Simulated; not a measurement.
# 1T-SbSI bilayer (AB) in a perpendicular field, part 2 of 3

Wanted: the out-of-plane response of the 1T-SbSI bilayer (AB). A positive field points along +c.

Plane-wave DFT, PBE-D3(BJ), built-in PAW (the session's first sound run).

So far. Step 2 (Relaxing the slab): The lattice constant a goes from 4.137 to 4.022 Å.

### Step 3. Single point, field 0

A sawtooth potential applies the field, turning back in the middle of the vacuum. With the dipole correction the typed value is the field outside the slab. The induced dipole is small, so the SCF threshold is tight.

The cell differs from the one that the last finished run ended in (c 48.794 → 28.067 Å).

input.yaml reads:

```yaml
crystal:
  lattice:
    - [4.0223017856, 0.0, 0.0]
    - [-2.0111508928, 3.483415528, 0.0]
    - [0.0, 0.0, 28.0674631325]
  atoms:
    - { symbol: I, position: [0.6666666667, 0.3333333333, 0.3206559837] }
    - { symbol: Sb, position: [0.0, 0.0, 0.3971182689] }
    - { symbol: S, position: [0.3333333333, 0.6666666667, 0.444540536] }
    - { symbol: I, position: [0.0, 0.0, 0.555442338] }
    - { symbol: Sb, position: [0.3333333333, 0.6666666667, 0.6318836165] }
    - { symbol: S, position: [0.6666666667, 0.3333333333, 0.6793440163] }
kpoints:
  mp_grid: { grid: [12, 12, 1] }
  band_path:
    path: [[0, 0, 0], [0.5, 0, 0], [0.33333333, 0.33333333, 0], [0, 0, 0]]
    npoints: 16
hamiltonian:
  xc: pbe
  dispersion: d3bj
scf:
  occupations: { method: fermi_dirac, width: 0.05 }
  convergence: { dr2_threshold: 1.0e-10 }
efield:
  axis: 3
  dipole_correction: true
  ramp_position: 0.97
  ramp_width: 0.06
  amplitude: 0
output:
  dos: { projected: true, e_range: [-6, 5] }
  bader: true
  write_potential: true
  write_density: true
  volumetric_format: npy
  elf: true
```

On the command line:

```
$ dft run input.yaml --threads 4 --pin off --max-ram 6144MiB --backend cpu --events-out ev --progress --plain --runs-dir out
```

Numbers of over 12 decimals in the logs are rounded to 6 here.

Log:

```text
[...]
Crystal: 6 atoms, lattice volume = 393.263 Å³
Basis set: ecut = 420 eV, 7725 PW (Γ)
Bands: 46, of which v1, the nominal top of the filled ones, is band 38 counted from 1 (37 counted from 0)
Symmetry: 6 space group operations
[...]
k-points: 19 of 144 (time reversal used)
[...]
SCF iter   1: F=—  HF=-29802.271494 eV  |F-HF|=—  |Δ(HF+E_count)|=         —  Δρ=1.33e-3  dr2=4.15e-2  ethr=1.77e-3  p=-0.023 e·Å  D=-1.06e-2 V/Å  ΔV_dip=0.30 eV  dr2_dipole=6.39e-3  V_vac-E_F(+/−)=4.92/4.62 eV  ⟨swp⟩=14.2  Hψ=4785  notcnv=0
efield: sawtooth ramp at fractional position 0.9700 (set: `efield.ramp_position`, or a place that a band, a saddle search or an elastic batch's reference lends), width 0.0600; the density the first Hamiltonian is built on has a dipole p = -0.023 e·Å; the dipole correction subtracts the counter field D = -1.06e-2 V/Å, which shifts the + side's vacuum level by +0.30 eV against the − side's; the planar-averaged density in the ramp window peaks in size at 8.2e-6 e/Å³
[...]
SCF iter   2: F=—  HF=-29802.272128 eV  |F-HF|=—  |Δ(HF+E_count)|=   6.34e-4  Δρ=1.33e-3  dr2=4.54e-2  ethr=5.46e-5  p=-0.059 e·Å  D=-2.74e-2 V/Å  ΔV_dip=0.77 eV  dr2_dipole=7.61e-3  V_vac-E_F(+/−)=5.32/4.55 eV  ⟨swp⟩=3.6  Hψ=1905  notcnv=0  defer=38
[...]
SCF iter  12: F=-29802.268487 eV  HF=-29802.268487 eV  |F-HF|=5.82e-11  |Δ(HF+E_count)|=  4.00e-10  Δρ=9.40e-8  dr2=8.91e-11  ethr=1.00e-12  p=-0.057 e·Å  D=-2.60e-2 V/Å  ΔV_dip=0.73 eV  dr2_dipole=2.07e-11  V_vac-E_F(+/−)=5.32/4.59 eV  ⟨swp⟩=11.9  Hψ=3001  notcnv=0
SCF 1 converged in 12 iterations: F = -29802.268487 eV  dr2 = 8.91e-11
[...]
NSCF: frozen V_eff on 49 k-points
efield: sawtooth ramp at fractional position 0.9700 (kept from the solve that this one continues, or follows in the run), width 0.0600; the density the first Hamiltonian is built on has a dipole p = -0.057 e·Å; the dipole correction subtracts the counter field D = -2.60e-2 V/Å, which shifts the + side's vacuum level by +0.73 eV against the − side's; the planar-averaged density in the ramp window peaks in size at 9.0e-6 e/Å³
WARN: The output density's exchange-correlation potential varies sharply where the density is thin. Do not read a vacuum level from v_tot or v_xc, or from such a field of the output density. On a cell that repeats whose density bears no net charge and no dipole along the vacuum's axis use v_es (v_loc + v_h of the components); under efield.dipole_correction with no amplitude use v_es + v_field, which holds any externa [...]
SCF converged after 12 iterations
Free energy (F): -29802.268487 eV
[...]
Internal energy: -29802.268487 eV  (E = F + TS)
E sigma→0 (E₀):  -29802.268487 eV
Entropy (-TS):   -0.000000 eV (-0.000 meV/atom)
Fermi energy:    0.852288 eV
Dipole field:    D = -0.026006 V/Å  (p = -0.056519 e·Å, saw-weighted, corrected)
Work function:   Φ+ = 5.3218 eV   Φ− = 4.5918 eV
Levels:          The Fermi level and band energies are counted from a zero that moves with the ramp; work functions are not
[...]
--- Band table (eV; the first three rows and the last of 19) ---
  k-point 0: bands = [... 34 lower, -0.7155, -0.4375, -0.4375, -0.3423, 1.4376, 1.9004, 2.1494, 2.1494, ... 4 higher]
  k-point 1: bands = [... 34 lower, -0.7467, -0.4648, -0.3728, -0.0823, 1.6060, 1.9647, 2.2113, 2.2680, ... 4 higher]
  k-point 2: bands = [... 34 lower, -0.8445, -0.5534, -0.1750, 0.0926, 1.6469, 2.0129, 2.5556, 2.6584, ... 4 higher]
  k-point 18: bands = [... 34 lower, -1.6698, -1.5649, -0.5397, -0.2588, 2.9104, 2.9591, 3.3536, 3.4565, ... 4 higher]
--- Bader charges: 6 sites ---
  site symbol  charge [e]  shift [e]
     0      I     -0.3583     0.0000
     1     Sb      1.1103     0.0006
     2      S     -0.7591     0.0006
     3      I     -0.3485     0.0000
     4     Sb      1.1115     0.0006
     5      S     -0.7559     0.0006
  estimated error of the sums over rays = 3.2e-4 e
```

The job ended after 30 s (4 threads of Intel Xeon Platinum 8259CL at 2.50GHz (Skylake/Cascade Lake), shared host; peak memory 1.3 GiB; 2 min of CPU time).

This step gave:

- dipole along the normal: -0.05652 e·Å
- gap along the path: 1.281 eV
- smallest direct gap along the path: 1.549 eV
- step between the vacuum levels: 0.7299 eV
- ionisation energy, upper face: 6.017 eV
- electron affinity, upper face: 4.736 eV
- ionisation energy, lower face: 5.288 eV
- gap, the smaller of path and mesh: 1.281 eV

Running mean over a fixed 2.8 Å (it still follows the layers) of the planar mean; the ramp of the sawtooth is left out. Electron's electrostatic potential energy less the Fermi level against z:

| z (Å) | electron's electrostatic potential energy less the Fermi level (eV) |
| --- | --- |
| 4 | 4.59 |
| 5 | 4.59 |
| 6 | 4.54 |
| 7 | 3.59 |
| 8 | 1.24 |
| 9 | -0.995 |
| 10 | -3.25 |
| 11 | -4.76 |
| 12 | -4.66 |
| 13 | -1.02 |
| 14 | 1.09 |
| 15 | 0.405 |
| 16 | -1.77 |
| 17 | -3.64 |
| 18 | -4.83 |
| 19 | -2.91 |
| 20 | 1.19 |
| 21 | 4.58 |
| 22 | 5.29 |
| 23 | 5.32 |
| 24 | 5.32 |

The density of states has structure finer than the step of the table below, so its rows give means over 0.25 eV, whole bins alone (the curve runs from -6 to 2.57 eV). Peaks (eV: height): -4.650: 8.42, -2.880: 13.3, -2.390: 8.45, -1.810: 9.16, -1.040: 11.0, 2.130: 10.1, 2.460: 11.5.

Table of density of states by energy, zero at the Fermi level of the run, which the smearing sets inside the gap; means over each step:

energy (eV), density of states (states/eV a cell) and a bar:
```
    -5.75        0.0 
    -5.50        3.2 ############
    -5.25        4.0 ###############
    -5.00        3.7 ##############
    -4.75        4.6 ##################
    -4.50        4.2 ################
    -4.25        5.0 ###################
    -4.00        5.5 #####################
    -3.75        5.5 #####################
    -3.50        4.8 ##################
    -3.25        3.2 ############
    -3.00        6.1 #######################
    -2.75        6.1 #######################
    -2.50        5.4 ####################
    -2.25        7.3 ###########################
    -2.00        5.7 ######################
    -1.75        5.6 #####################
    -1.50        5.0 ###################
    -1.25        4.1 ###############
    -1.00        4.8 ##################
    -0.75        1.6 ######
    -0.50        0.0 
    -0.25        0.0 
     0.00        0.0 
     0.25        0.0 
     0.50        0.0 
     0.75        0.9 ###
     1.00        2.5 ##########
     1.25        3.8 ##############
     1.50        5.0 ###################
     1.75        4.7 ##################
     2.00        5.6 #####################
     2.25        7.9 ##############################
```

Projected DOS per atom over height of the atomic layer and energy from the Fermi level. Layers: I Sb S I Sb S from below.

Ten even steps from '0' (0.00 states/eV) to '9' (2.52 states/eV), each cell a mean:
```
295183
173152
151151
151030
020000
000000
000000
000000
000213
214413
513602
602703
703905
804414
504213
213324
334234
234233
223232
232232
243000
000000
```
Columns: height of the atomic layer (Å) from 9 to 19.1 (not evenly spaced); rows upwards: energy from the Fermi level (eV) from -5.96 to 2.5.

The electronic bands at the labelled points (eV, zero at the Fermi level of the run, which the smearing sets inside the gap):

| point | band 35 | band 36 | band 37 | band 38 | band 39 | band 40 | band 41 | band 42 |
| --- | --- | --- | --- | --- | --- | --- | --- | --- |
| Γ | -1.57 | -1.29 | -1.29 | -1.19 | 0.59 | 1.05 | 1.30 | 1.30 |
| halfway | -1.84 | -1.54 | -1.30 | -0.96 | 0.91 | 1.34 | 2.01 | 2.26 |
| M | -2.12 | -2.03 | -1.81 | -1.61 | 1.01 | 1.32 | 2.35 | 2.51 |
| halfway | -2.39 | -2.24 | -1.61 | -1.11 | 1.69 | 2.00 | 2.13 | 2.37 |
| K | -2.52 | -2.42 | -1.39 | -1.11 | 2.06 | 2.11 | 2.50 | 2.60 |
| halfway | -2.12 | -1.86 | -1.11 | -0.73 | 1.32 | 1.62 | 1.94 | 2.20 |
| Γ | -1.57 | -1.29 | -1.29 | -1.19 | 0.59 | 1.05 | 1.30 | 1.30 |

Electrostatic potential energy in the ca plane at fractional y = 0.000, with atoms of Sb and I within 0.2 Å of it. With pseudopotentials it is smooth inside the atoms' cores, unlike the true potential.

Ten even steps from '0' (-25 eV) to '9' (6 eV), each cell a mean:
```
99999999999999999999985000004799997259933799
99999999999999999999987300026899998423326888
99999999999999999999988643468899999754468888
99999999999999999988888877788899999988888877
99999999999999999877788988888889999999998876
99999999999999999876788999888889999999998876
99999999999999999887788888888899999999998876
99999999999999999988888765678899999876678888
99999999999999999999987410147899998632247888
99999999999999999999986100005899997337624899
99999999999999999999985000004799996269943799
```
Columns run along c (16.0 Å, from fractional 0.07 to 0.64 of the cell; values clipped at the 3rd and 97th percentile), rows up along a (4.0 Å). Atoms in or near the plane, at fractional coordinates: Sb at (0.40, 0.00), I at (0.56, 0.00).

Valence density in the ca plane at fractional y = 0.000, with atoms of Sb and I within 0.2 Å of it. It is the smooth field of the valence electrons, not physical close to the nuclei.

Ten steps, logarithmic in the rise over the least value, from '0' (0 e/Å³) to '9' (19 e/Å³), each cell a mean:
```
00000000000000001247984210000237986321000000
00000000000000001134553110000124654211000000
00000000000001111112222110000012332111111100
00000000000011111111111111000001111111111111
00000000000012221100011111000000000011122221
00000000000012221100011111000000000011222221
00000000000011221110111111000000111111111211
00000000000001111111221110000012222111111110
00000000000000001123432110000123443211000000
00000000000000001136764210000135875311000000
00000000000000001248995210000247997321000000
```
Columns run along c (16.0 Å, from fractional 0.14 to 0.71 of the cell), rows up along a (4.0 Å). Atoms in or near the plane, at fractional coordinates: Sb at (0.40, 0.00), I at (0.56, 0.00).

ELF in the ca plane at fractional y = 0.000, with atoms of Sb and I within 0.2 Å of it. It is the smooth field of the valence electrons, not physical close to the nuclei.

Values, 6 rows by 16 columns, each cell a mean:
```
0.00 0.00 0.00 0.01 0.06 0.11 0.35 0.12 0.29 0.06 0.49 0.51 0.48 0.40 0.06 0.05
0.00 0.00 0.01 0.10 0.45 0.52 0.33 0.34 0.37 0.23 0.26 0.70 0.63 0.29 0.24 0.35
0.00 0.00 0.02 0.25 0.71 0.73 0.36 0.18 0.59 0.56 0.06 0.20 0.19 0.30 0.42 0.67
0.00 0.00 0.01 0.22 0.68 0.72 0.35 0.22 0.54 0.49 0.08 0.38 0.33 0.29 0.39 0.62
0.00 0.00 0.00 0.06 0.31 0.37 0.34 0.33 0.33 0.14 0.34 0.68 0.64 0.31 0.17 0.23
0.00 0.00 0.00 0.01 0.03 0.08 0.35 0.05 0.28 0.06 0.52 0.47 0.43 0.42 0.04 0.03
```
Columns run along c (16.0 Å, from fractional 0.14 to 0.71 of the cell), rows up along a (4.0 Å). Atoms in or near the plane, at fractional coordinates: Sb at (0.40, 0.00), I at (0.56, 0.00).

The gap is 1.28 eV, with the valence edge 6.02 eV and the conduction edge 4.74 eV under the upper vacuum level. Spin-orbit coupling, left out in this run, matters for the bands of elements this heavy.

### Step 4. Atoms held, field 0.05 V/Å

Changes to input.yaml since step 3:

```diff
@@ -28,6 +28,4 @@
   ramp_width: 0.06
-  amplitude: 0
+  amplitude: 0.05
 output:
-  dos: { projected: true, e_range: [-6, 5] }
-  bader: true
   write_potential: true
@@ -35,2 +33 @@
   volumetric_format: npy
-  elf: true
```

Log:

```text
[...]
Crystal: 6 atoms, lattice volume = 393.263 Å³
Basis set: ecut = 420 eV, 7725 PW (Γ)
Bands: 46, of which v1, the nominal top of the filled ones, is band 38 counted from 1 (37 counted from 0)
Symmetry: 6 space group operations
[...]
k-points: 19 of 144 (time reversal used)
[...]
k-point 0: bands = [... 34 lower, -0.7426, -0.4193, -0.4193, -0.3338, 1.4062, 1.9195, 2.1210, 2.1210, ... 4 higher]
  k-point 1: bands = [... 34 lower, -0.7790, -0.4467, -0.3761, -0.0696, 1.5773, 1.9817, 2.1858, 2.2397, ... 4 higher]
  k-point 2: bands = [... 34 lower, -0.8761, -0.5355, -0.1995, 0.1150, 1.6224, 2.0315, 2.5275, 2.6295, ... 4 higher]
  k-point 18: bands = [... 34 lower, -1.6555, -1.5475, -0.5663, -0.2394, 2.8953, 2.9327, 3.3720, 3.4652, ... 4 higher]
[key lines of the parts left out:]
SCF converged after 14 iterations
Free energy (F): -29802.266735 eV
Fermi energy:    0.847241 eV
Dipole field:    D = -0.006233 V/Å  (p = -0.013546 e·Å, saw-weighted, corrected)
```

Wall time 19 s (4 threads); peak memory 1.2 GiB; 73 s of CPU time.

The dipole is -0.0135 e·Å, 0.0430 e·Å from its value without field, and the gap 1.228 eV.

### Step 5. Atoms held, field -0.05 V/Å

Changes to input.yaml since step 4:

```diff
@@ -28,3 +28,3 @@
   ramp_width: 0.06
-  amplitude: 0.05
+  amplitude: -0.05
 output:
```

Log:

```text
[...]
Crystal: 6 atoms, lattice volume = 393.263 Å³
Basis set: ecut = 420 eV, 7725 PW (Γ)
Bands: 46, of which v1, the nominal top of the filled ones, is band 38 counted from 1 (37 counted from 0)
Symmetry: 6 space group operations
[...]
k-points: 19 of 144 (time reversal used)
[...]
k-point 0: bands = [... 34 lower, -0.6831, -0.4559, -0.4559, -0.3485, 1.4689, 1.8811, 2.1776, 2.1776, ... 4 higher]
  k-point 1: bands = [... 34 lower, -0.7146, -0.4831, -0.3717, -0.0923, 1.6342, 1.9468, 2.2373, 2.2962, ... 4 higher]
  k-point 2: bands = [... 34 lower, -0.8133, -0.5711, -0.1509, 0.0705, 1.6703, 1.9950, 2.5835, 2.6869, ... 4 higher]
  k-point 18: bands = [... 34 lower, -1.6847, -1.5807, -0.5129, -0.2783, 2.9233, 2.9851, 3.3332, 3.4495, ... 4 higher]
[key lines of the parts left out:]
SCF converged after 16 iterations
Free energy (F): -29802.272386 eV
Fermi energy:    0.857487 eV
Dipole field:    D = -0.045767 V/Å  (p = -0.099465 e·Å, saw-weighted, corrected)
```

Run time: 20 s. Hardware: 4 threads; peak memory 1.2 GiB.

The dipole is -0.0995 e·Å, -0.0429 e·Å from its value without field, and the gap 1.334 eV.

### Step 6. Single point, field 0.1 V/Å

Changes to input.yaml since step 5:

```diff
@@ -28,3 +28,3 @@
   ramp_width: 0.06
-  amplitude: -0.05
+  amplitude: 0.1
 output:
```

Log:

```text
[...]
Crystal: 6 atoms, lattice volume = 393.263 Å³
Basis set: ecut = 420 eV, 7725 PW (Γ)
Bands: 46, of which v1, the nominal top of the filled ones, is band 38 counted from 1 (37 counted from 0)
Symmetry: 6 space group operations
[...]
k-points: 19 of 144 (time reversal used)
[...]
k-point 0: bands = [... 34 lower, -0.7400, -0.4013, -0.4013, -0.3232, 1.3745, 1.9385, 2.0926, 2.0926, ... 4 higher]
  k-point 1: bands = [... 34 lower, -0.8115, -0.4287, -0.3809, -0.0548, 1.5482, 1.9971, 2.1616, 2.2113, ... 4 higher]
  k-point 2: bands = [... 34 lower, -0.9081, -0.5177, -0.2241, 0.1373, 1.5970, 2.0505, 2.4993, 2.6001, ... 4 higher]
  k-point 18: bands = [... 34 lower, -1.6416, -1.5290, -0.5927, -0.2202, 2.8782, 2.9059, 3.3856, 3.4706, ... 4 higher]
[key lines of the parts left out:]
SCF converged after 16 iterations
Free energy (F): -29802.267132 eV
Fermi energy:    0.842212 eV
Dipole field:    D = 0.013536 V/Å  (p = 0.029418 e·Å, saw-weighted, corrected)
```

The job ended after 19 s (4 threads; peak memory 1.2 GiB; 75 s of CPU time).

The dipole is 0.0294 e·Å, 0.0859 e·Å from its value without field, and the gap 1.174 eV.

### Step 7. Atoms held, field 0.2 V/Å

Changes to input.yaml since step 6:

```diff
@@ -28,3 +28,3 @@
   ramp_width: 0.06
-  amplitude: 0.1
+  amplitude: 0.2
 output:
```

Log:

```text
[...]
Crystal: 6 atoms, lattice volume = 393.263 Å³
Basis set: ecut = 420 eV, 7725 PW (Γ)
Bands: 46, of which v1, the nominal top of the filled ones, is band 38 counted from 1 (37 counted from 0)
Symmetry: 6 space group operations
[...]
k-points: 19 of 144 (time reversal used)
[...]
k-point 0: bands = [... 34 lower, -0.7403, -0.3661, -0.3661, -0.2966, 1.3106, 1.9759, 2.0355, 2.0355, ... 4 higher]
  k-point 1: bands = [... 34 lower, -0.8490, -0.3935, -0.3931, -0.0208, 1.4890, 2.0142, 2.1254, 2.1542, ... 4 higher]
  k-point 2: bands = [... 34 lower, -0.9726, -0.4825, -0.2735, 0.1817, 1.5443, 2.0885, 2.4424, 2.5408, ... 4 higher]
  k-point 18: bands = [... 34 lower, -1.6156, -1.4902, -0.6449, -0.1823, 2.8393, 2.8515, 3.3734, 3.4678, ... 4 higher]
[key lines of the parts left out:]
SCF converged after 16 iterations
Free energy (F): -29802.274373 eV
Fermi energy:    0.831941 eV
Dipole field:    D = 0.053105 V/Å  (p = 0.115414 e·Å, saw-weighted, corrected)
```

It took 19 s on 4 threads; peak memory 1.2 GiB.

The dipole is 0.115 e·Å, 0.172 e·Å from its value without field, and the gap 1.067 eV.

### Step 8. Atoms held, field 0.3 V/Å

Changes to input.yaml since step 7:

```diff
@@ -28,4 +28,6 @@
   ramp_width: 0.06
-  amplitude: 0.2
+  amplitude: 0.3
 output:
+  dos: { projected: true, e_range: [-6, 5] }
+  bader: true
   write_potential: true
@@ -33 +35,2 @@
   volumetric_format: npy
+  elf: true
```

Log:

```text
[...]
Crystal: 6 atoms, lattice volume = 393.263 Å³
Basis set: ecut = 420 eV, 7725 PW (Γ)
Bands: 46, of which v1, the nominal top of the filled ones, is band 38 counted from 1 (37 counted from 0)
Symmetry: 6 space group operations
[...]
k-points: 19 of 144 (time reversal used)
[...]
k-point 18: bands = [... 34 lower, -1.5923, -1.4505, -0.6957, -0.1455, 2.7954, 2.7962, 3.3245, 3.5002, ... 4 higher]
--- Bader charges: 6 sites ---
  site symbol  charge [e]  shift [e]
     0      I     -0.3768     0.0000
     1     Sb      1.1089     0.0006
     2      S     -0.7474     0.0006
     3      I     -0.3593     0.0000
     4     Sb      1.1114     0.0006
     5      S     -0.7368     0.0006
  estimated error of the sums over rays = 3.5e-4 e
[key lines of the parts left out:]
SCF converged after 16 iterations
Free energy (F): -29802.290218 eV
Fermi energy:    0.821131 eV
Dipole field:    D = 0.092720 V/Å  (p = 0.201510 e·Å, saw-weighted, corrected)
```

Run time: 32 s. Hardware: 4 threads; peak memory 1.3 GiB; 2.1 min of CPU time.

The dipole is 0.202 e·Å, 0.258 e·Å from its value without field, and the gap 0.959 eV.

[end of part 2 of 3]

[Logs are printed without paths, hosts, clocks, repeated set-up lines and the standing remarks that a program may print on its own settings, such as how far it seeks lower states.]

[Hosts, paths, dates, database ids (printed as entryN), source tags and the programs' standing remarks are cut or masked in the printed files.]

[Maps of the electrostatic potential energy from the program leave out the sawtooth potential of an applied field or a dipole correction, so their vacuum need not be flat; planar profiles and work functions include it.]

[The density of states shown here was stored with 400 of the rows of the run's finer table, so its peaks can read low, often by over a quarter, or be missed, and its means over a window can be off by a tenth or more.]
